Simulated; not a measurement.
Records of electronic-structure calculations.

```xyz
5
Lattice="4.525 0.000 0.000 0.000 4.525 0.000 0.000 0.000 4.525" Properties=species:S:1:pos:R:3 pbc="T T T" subject="Is Zr3GeB antiperovskite a stable metal?" method="DFT PBEsol, scalar-relativistic, plane waves, PAW" program="unnamed code" settings_of_one_run="cutoff 420 eV, 6×6×6 k-mesh, Methfessel-Paxton occupations, smearing width 0.2 eV, 2×2×2 q-mesh" cost="4 runs, 2.8 min in all on 4 threads of Arm Neoverse V2, shared host (the runs of this entry)" notes="The structure was built from a prototype and need not be the compound’s stable phase. The program’s warnings: vibrations at or below zero. The structure is a hand-built model. The structure was built by hand as an ordered model, and its stability against other phases was not tested." phonon_run_of_the_rows_without_a_label_of_their_own="PBEsol, q 2×2×2, k 6×6×6" softest_mode_on_the_q_mesh="-101 cm⁻¹ at q = (0.5, 0, 0.5)" highest_frequency_solved_or_plainly_interpolated="636 cm⁻¹"
Ge    0.000    0.000    0.000
Zr    2.263    2.263    0.000
Zr    2.263    0.000    2.263
Zr    0.000    2.263    2.263
B     2.263    2.263    2.263
```

[Logs are printed without paths, hosts, clocks, repeated set-up lines and the standing remarks that a program may print on its own settings, such as how far it seeks lower states.]

[Hosts, paths, dates, database ids (printed as entryN), source tags and the programs' standing remarks are cut or masked in the printed files.]
